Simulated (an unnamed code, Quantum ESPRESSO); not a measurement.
# Sc2CCl2 MXene, 1 layer in an electric field, part 2 of 7

Aim: how Sc2CCl2 MXene, 1 layer screens a field along its normal, and what the field does to its bands.

Quantum ESPRESSO 7.5; plane-wave DFT, PBE, GBRV ultrasoft pseudopotentials; geometry and cross-check by the unnamed code with PAW datasets.

So far: Set-up; Relaxation with the unnamed code.

## (3) SCF with pw.x: no field

The zero-field run is the reference. tefield and dipfield are on already, so that all runs share k-points and boundary.

Level of this step: plane-wave DFT, PBE, GBRV ultrasoft pseudopotentials (Quantum ESPRESSO 7.5).

Contents of f0.in:

```
&control
  prefix = 'f0'
  outdir = './out'
  pseudo_dir = './pseudo'
  calculation = 'scf'
  tprnfor = .true.
  tefield = .true.
  dipfield = .true.
/
&system
  ibrav = 0
  nat = 5
  ntyp = 3
  ecutwfc = 40
  ecutrho = 200
  occupations = 'smearing'
  smearing = 'fd'
  degauss = 0.004
  edir = 3
  emaxpos = 0.97
  eopreg = 0.04
  eamp = 0.0
/
&electrons
  conv_thr = 1e-09
  mixing_beta = 0.4
  electron_maxstep = 120
  mixing_mode = 'plain'
/
ATOMIC_SPECIES
  Cl  35.4500  cl_pbe_v1.4.uspp.F.UPF
  Sc  44.9559  sc_pbe_v1.uspp.F.UPF
  C   12.0110  c_pbe_v1.2.uspp.F.UPF
CELL_PARAMETERS angstrom
  3.44543660479831 0.00000000000000 0.00000000000000
  -1.72271830239915 2.98383562688414 -0.00000000000000
  0.00000000000000 -0.00000000000000 23.02912625740000
ATOMIC_POSITIONS crystal
  Cl  0.333333333333 0.666666666667 0.374023181471
  Sc  0.666666666667 0.333333333333 0.446591237779
  C   -0.000000000000 0.000000000000 0.499999845465
  Sc  0.333333333333 0.666666666667 0.553408711050
  Cl  0.666666666667 0.333333333333 0.625977024234
K_POINTS automatic
  12 12 1 0 0 0
```

Command:

```sh
> OMP_NUM_THREADS=1 mpirun -n 4 pw.x -nk 4 -in f0.in > f0.out
```

Output:

```text
Program PWSCF v.7.5 starts
[citation notice left out]

     Parallel version (MPI & OpenMP), running on       4 processor cores
     Number of MPI processes:                 4
     Threads/MPI process:                     1

     MPI processes distributed on     1 nodes
[...]
Current dimensions of program PWSCF are:
     Max number of different atomic species (ntypx) = 10
     Max number of k-points (npk) =  40000
     Max angular momentum in pseudopotentials (lmaxx) =  4
     Presently no symmetry can be used with electric field

     K-points division:     npool     =       4
     Subspace diagonalization in iterative solution of the eigenvalue problem:
     a serial algorithm will be used

     G-vector sticks info
     --------------------
     sticks:   dense  smooth     PW     G-vecs:    dense   smooth      PW
     Sum         583     463    151                76353    54481   10451

     Using Slab Decomposition

     bravais-lattice index     =            0
     lattice parameter (alat)  =       6.5109  a.u.
     unit-cell volume          =    1597.6926 (a.u.)^3
     number of atoms/cell      =            5
     number of atomic types    =            3
     number of electrons       =        40.00
     number of Kohn-Sham states=           24
     kinetic-energy cutoff     =      40.0000  Ry
     charge density cutoff     =     200.0000  Ry
     scf convergence threshold =      1.0E-09
     mixing beta               =       0.4000
     number of iterations used =            8  plain     mixing
     Exchange-correlation= SLA  PW   PBE  PBE
                           (   1   4   3   4   0   0   0)

     celldm(1)=   6.510932  celldm(2)=   0.000000  celldm(3)=   0.000000
     celldm(4)=   0.000000  celldm(5)=   0.000000  celldm(6)=   0.000000

     crystal axes: (cart. coord. in units of alat)
               a(1) = (   1.000000   0.000000   0.000000 )
               a(2) = (  -0.500000   0.866025  -0.000000 )
               a(3) = (   0.000000  -0.000000   6.683950 )

     reciprocal axes: (cart. coord. in units 2 pi/alat)
               b(1) = (  1.000000  0.577350  0.000000 )
               b(2) = ( -0.000000  1.154701  0.000000 )
               b(3) = ( -0.000000  0.000000  0.149612 )

     PseudoPot. # 1 for Cl read from file:
     ./pseudo/cl_pbe_v1.4.uspp.F.UPF
     Pseudo is Ultrasoft + core correction, Zval =  7.0
     Generated by new atomic code, or converted to UPF format
     Using radial grid of  909 points,  6 beta functions with:
                l(1) =   0
                l(2) =   0
                l(3) =   1
                l(4) =   1
                l(5) =   2
                l(6) =   2
     Q(r) pseudized with  8 coefficients,  rinner =    1.300   1.300   1.300
                                                       1.300   1.300

     PseudoPot. # 2 for Sc read from file:
     ./pseudo/sc_pbe_v1.uspp.F.UPF
     Pseudo is Ultrasoft + core correction, Zval = 11.0
     Generated by new atomic code, or converted to UPF format
     Using radial grid of  849 points,  6 beta functions with:
                l(1) =   0
                l(2) =   0
                l(3) =   1
                l(4) =   1
                l(5) =   2
                l(6) =   2
     Q(r) pseudized with  6 coefficients,  rinner =    1.200   1.200   1.200
                                                       1.200   1.200

     PseudoPot. # 3 for C  read from file:
     ./pseudo/c_pbe_v1.2.uspp.F.UPF
     Pseudo is Ultrasoft + core correction, Zval =  4.0
     Generated by new atomic code, or converted to UPF format
     Using radial grid of  721 points,  4 beta functions with:
                l(1) =   0
                l(2) =   0
                l(3) =   1
                l(4) =   1
     Q(r) pseudized with  8 coefficients,  rinner =    1.100   1.100   1.100

     atomic species   valence    mass     pseudopotential
     Cl                7.00    35.45000     Cl( 1.00)
     Sc               11.00    44.95590     Sc( 1.00)
     C                 4.00    12.01100     C ( 1.00)

     No symmetry found

   Cartesian axes

     site n.     atom                  positions (alat units)
         1        Cl     tau(   1) = (  -0.0000000   0.5773503   2.4999523  )
         2        Sc     tau(   2) = (   0.5000000   0.2886751   2.9849935  )
         3        C      tau(   3) = (   0.0000000   0.0000000   3.3419740  )
         4        Sc     tau(   4) = (  -0.0000000   0.5773503   3.6989562  )
         5        Cl     tau(   5) = (   0.5000000   0.2886751   4.1839992  )

     number of k points=    74  Fermi-Dirac smearing, width (Ry)=  0.0040
                       cart. coord. in units 2pi/alat
        k(    1) = (   0.0000000   0.0000000   0.0000000), wk =   0.0138889
        k(    2) = (   0.0000000   0.0962250   0.0000000), wk =   0.0277778
        k(    3) = (   0.0000000   0.1924501   0.0000000), wk =   0.0277778
        k(    4) = (   0.0000000   0.2886751   0.0000000), wk =   0.0277778
        k(    5) = (   0.0000000   0.3849002   0.0000000), wk =   0.0277778
        k(    6) = (   0.0000000   0.4811252   0.0000000), wk =   0.0277778
        k(    7) = (   0.0000000  -0.5773503   0.0000000), wk =   0.0138889
        k(    8) = (   0.0833333   0.0481125   0.0000000), wk =   0.0277778
        k(    9) = (   0.0833333   0.1443376   0.0000000), wk =   0.0277778
        k(   10) = (   0.0833333   0.2405626   0.0000000), wk =   0.0277778
[...]
k(   74) = (  -0.5000000  -0.8660254   0.0000000), wk =   0.0138889

     Dense  grid:    76353 G-vectors     FFT dimensions: (  30,  30, 200)

     Smooth grid:    54481 G-vectors     FFT dimensions: (  27,  27, 180)

     Check: negative core charge=   -0.000002

     Initial potential from superposition of free atoms

     starting charge      39.9951, renormalised to      40.0000

     negative rho (up, down):  3.036E-02 0.000E+00

     Adding external electric field

     Computed dipole along edir(3) :
        Dipole               -0.0000 Ry au,         -0.0000 Debye
        Dipole field         -0.0000 Ry au,

        Potential amp.        0.0000 Ry
        Total length         41.7780 bohr

     Starting wfcs are   38 randomized atomic wfcs

     Self-consistent Calculation

     iteration #  1     ecut=    40.00 Ry     beta= 0.40
[...]
total energy              =    -267.29224390 Ry
     estimated scf accuracy    <       0.00756328 Ry

     iteration #  5     ecut=    40.00 Ry     beta= 0.40
[...]
negative rho (up, down):  3.018E-02 0.000E+00

[...]
Dipole                0.0179 Ry au,          0.0456 Debye
[...]
total energy              =    -267.29357220 Ry
     estimated scf accuracy    <       0.00285346 Ry

     iteration #  6     ecut=    40.00 Ry     beta= 0.40
[...]
negative rho (up, down):  3.011E-02 0.000E+00

[...]
Dipole               -0.0036 Ry au,         -0.0091 Debye
[...]
total energy              =    -267.29382388 Ry
     estimated scf accuracy    <       0.00143994 Ry

     iteration #  7     ecut=    40.00 Ry     beta= 0.40
[...]
negative rho (up, down):  3.006E-02 0.000E+00

[...]
Dipole               -0.0006 Ry au,         -0.0016 Debye
[...]
total energy              =    -267.29398458 Ry
     estimated scf accuracy    <       0.00028682 Ry

     iteration #  8     ecut=    40.00 Ry     beta= 0.40
[...]
negative rho (up, down):  3.003E-02 0.000E+00

[...]
Dipole               -0.0001 Ry au,         -0.0002 Debye
[...]
total energy              =    -267.29404171 Ry
     estimated scf accuracy    <       0.00001000 Ry

     iteration #  9     ecut=    40.00 Ry     beta= 0.40
[...]
negative rho (up, down):  2.998E-02 0.000E+00

[...]
Dipole                0.0001 Ry au,          0.0003 Debye
[...]
total energy              =    -267.29404695 Ry
     estimated scf accuracy    <       0.00000139 Ry

     iteration # 10     ecut=    40.00 Ry     beta= 0.40
[...]
negative rho (up, down):  2.997E-02 0.000E+00

[...]
Dipole                0.0002 Ry au,          0.0004 Debye
[...]
total energy              =    -267.29404719 Ry
     estimated scf accuracy    <       0.00000183 Ry

     iteration # 11     ecut=    40.00 Ry     beta= 0.40
[...]
negative rho (up, down):  2.997E-02 0.000E+00

[...]
Dipole               -0.0000 Ry au,         -0.0000 Debye
[...]
total energy              =    -267.29404735 Ry
     estimated scf accuracy    <       0.00000017 Ry

     iteration # 12     ecut=    40.00 Ry     beta= 0.40
[...]
c_bands:  1 eigenvalues not converged
[...]
negative rho (up, down):  2.996E-02 0.000E+00

[...]
Dipole               -0.0000 Ry au,         -0.0000 Debye
[...]
total energy              =    -267.29404741 Ry
     estimated scf accuracy    <       0.00000005 Ry

     iteration # 13     ecut=    40.00 Ry     beta= 0.40
[...]
negative rho (up, down):  2.996E-02 0.000E+00

[...]
Dipole                0.0000 Ry au,          0.0000 Debye
[...]
total energy              =    -267.29404742 Ry
     estimated scf accuracy    <          8.3E-09 Ry

     iteration # 14     ecut=    40.00 Ry     beta= 0.40
[...]
negative rho (up, down):  2.996E-02 0.000E+00

[...]
Dipole               -0.0000 Ry au,         -0.0001 Debye
[...]
End of self-consistent calculation

          k = 0.0000 0.0000 0.0000 (  6891 PWs)   bands (ev):

   -49.3091 -49.2640 -28.1030 -27.8436 -27.8393 -27.8393 -27.7974 -27.7974
   -16.3309 -16.3015  -9.6336  -5.3819  -4.5090  -3.3071  -3.3071  -3.1344
    -3.1344  -1.7596  -0.8767  -0.8767   1.5970   1.5970   1.8882   2.9595

          k = 0.0000 0.0962 0.0000 (  6911 PWs)   bands (ev):

   -49.3069 -49.2632 -28.0973 -27.8738 -27.8447 -27.8255 -27.8105 -27.7986
   -16.2953 -16.2688  -9.5804  -5.3078  -4.5563  -3.4203  -3.3840  -3.3248
    -3.1737  -1.7176  -1.1035  -0.9331   1.4748   1.7086   1.9512   2.8853

          k = 0.0000 0.1925 0.0000 (  6865 PWs)   bands (ev):

   -49.3008 -49.2611 -28.0825 -27.9230 -27.8587 -27.8482 -27.8179 -27.8026
   -16.1969 -16.1778  -9.4323  -5.1076  -4.6573  -3.9617  -3.7819  -3.3818
    -3.2801  -1.6758  -1.5388  -1.0441   1.1229   1.9971   2.1348   2.8522

          k = 0.0000 0.2887 0.0000 (  6841 PWs)   bands (ev):

   -49.2921 -49.2586 -28.0666 -27.9820 -27.8899 -27.8767 -27.8201 -27.8093
   -16.0597 -16.0493  -9.2212  -4.8541  -4.7463  -4.6175  -4.3313  -3.4772
    -3.4224  -1.9587  -1.6352  -1.1256   0.7029   2.3836   2.3853   2.9853

          k = 0.0000 0.3849 0.0000 (  6808 PWs)   bands (ev):

   -49.2827 -49.2567 -28.0679 -28.0326 -27.9154 -27.8937 -27.8280 -27.8167
   -15.9189 -15.9154  -8.9938  -5.2124  -5.0680  -4.6840  -4.5191  -3.5915
    -3.5558  -2.2854  -1.6131  -1.1570   0.3429   2.7308   2.8004   3.0449

          k = 0.0000 0.4811 0.0000 (  6792 PWs)   bands (ev):

   -49.2748 -49.2563 -28.0952 -28.0562 -27.9147 -27.9058 -27.8394 -27.8225
   -15.8137 -15.8127  -8.8082  -5.6509  -5.4735  -4.5822  -4.3970  -3.6873
    -3.6440  -2.5512  -1.5586  -1.1606   0.1049   2.9536   3.1508   3.2935

[...]
the Fermi energy is    -0.4243 ev

!    total energy              =    -267.29404743 Ry
     estimated scf accuracy    <          1.6E-10 Ry
     smearing contrib. (-TS)   =      -0.00000135 Ry
     internal energy E=F+TS    =    -267.29404608 Ry

     The total energy is F=E-TS. E is the sum of the following terms:
     one-electron contribution =   -2011.20729955 Ry
     hartree contribution      =    1007.08523261 Ry
     xc contribution           =     -49.31411097 Ry
     ewald contribution        =     786.14213183 Ry
     electric field correction =       0.00000000 Ry

     convergence has been achieved in  14 iterations

     negative rho (up, down):  2.996E-02 0.000E+00

     Forces acting on atoms (cartesian axes, Ry/au):

     atom    1 type  1   force =     0.00000002    0.00000032    0.00008283
     atom    2 type  2   force =    -0.00000014   -0.00000014   -0.00009073
     atom    3 type  3   force =    -0.00000000   -0.00000005    0.00000548
     atom    4 type  2   force =     0.00000017   -0.00000008    0.00008313
     atom    5 type  1   force =    -0.00000005   -0.00000005   -0.00008070

     Total force =     0.000169     Total SCF correction =     0.000038
     SCF correction compared to forces is large: reduce conv_thr to get better values

[...]
=------------------------------------------------------------------------------=
   JOB DONE.
=------------------------------------------------------------------------------=
```

Numbers from this step:

- free energy: -3636.7208 eV
- Fermi energy: -0.4243 eV
- dipole along the normal: -2.08e-5 e·Å
- valence top, on the run's zero: -0.8767 eV
- conduction bottom, on the run's zero: 0.02129 eV
- gap by band count: 0.8980 eV

The run needed 14 iterations to bring the estimated error under 1e-09 Ry.

## (4) Potential by pp.x

The vacuum level is read from the electrostatic potential (plot_num = 11), averaged over planes.

Contents of f0.pot.in:

```
&inputpp
  prefix = 'f0'
  outdir = './out'
  filplot = 'f0.pot.dat'
  plot_num = 11
/
```

Command:

```sh
> OMP_NUM_THREADS=1 mpirun -n 4 pp.x -in f0.pot.in > f0.pot.out
```

This step gave:

```
slope of the potential above                                          : 7.94e-6 eV/Å
upper vacuum line continued to the top atoms, over the valence top    : 5.978 eV
slope of the potential below                                          : -6.54e-6 eV/Å
lower vacuum line continued to the bottom atoms, over the valence top : 5.978 eV
vacuum level at the upper face over the valence top of the mesh       : 5.978 eV
vacuum level at the lower face over the valence top of the mesh       : 5.978 eV
```

The vacuum is flat to 0.1 meV/Å, so its level is well defined. Inside the slab the curve depends on the local part of the pseudopotentials; only the vacuum level has a meaning of its own.

(Continued in part 3 of 7.)

[Logs are printed without paths, hosts, clocks, repeated set-up lines and the standing remarks that a program may print on its own settings, such as how far it seeks lower states.]

[Hosts, paths, dates, database ids (printed as entryN), source tags and the programs' standing remarks are cut or masked in the printed files.]

[Maps of the electrostatic potential energy from the unnamed code leave out the sawtooth potential of an applied field or a dipole correction, so their vacuum need not be flat; planar profiles and work functions include it.]
